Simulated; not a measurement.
### Li2SbCN (built on the sites of a database entry of Li2CN2): the cell at rest

Symmetry: I4mm, No. 107, tetragonal system. Conventional cell: a = 5.041 Å, b = 5.041 Å, c = 9.828 Å, α = 90.00°, β = 90.00°, γ = 90.00°. Li has 2 N at 2.64 Å and 2 Sb at 2.68 Å nearest. Nearest to C lie 1 N at 1.19 Å and 1 Sb at 2.05 Å. Sb has 1 C at 2.05 Å nearest. Nearest to N lie 1 C at 1.19 Å. Farther neighbours and most contacts between anions are not listed.

```
method                                       : DFT PBEsol, scalar-relativistic, plane waves, norm-conserving pseudopotentials
program                                      : unnamed code
settings of one run                          : cutoff 1142.88 eV, 8×8×8 k-mesh, fixed occupations, PAW set nc
cost                                         : 4 runs, 8.7 min in all on 4 threads of Arm Neoverse V1, shared host (the runs of this entry)
notes                                        : The structure was built from a prototype and need not be the compound’s stable phase. Spin-orbit coupling is left out, which can matter for the heavy elements here. The starting cell was built on a prototype and not taken from a measurement, so the phase need not exist.
space group after relaxation (within 0.01 Å) : I4mm
lattice constant a                           : 5.041 Å
lattice constant b                           : 5.041 Å
lattice constant c                           : 9.828 Å
volume per atom                              : 25.0 Å³
gap on the k-mesh                            : 1.85 eV
```

The largest force component left is 0.038 meV/Å and the pressure is 0.001 GPa, within the tolerances set. The cell now holds 24.98 Å³/atom. The relaxation keeps the symmetry of its start, so it says nothing on stability against lower symmetry.

[Logs are printed without paths, hosts, clocks, repeated set-up lines and the standing remarks that a program may print on its own settings, such as how far it seeks lower states.]

[Hosts, paths, dates, database ids (printed as entryN), source tags and the programs' standing remarks are cut or masked in the printed files.]
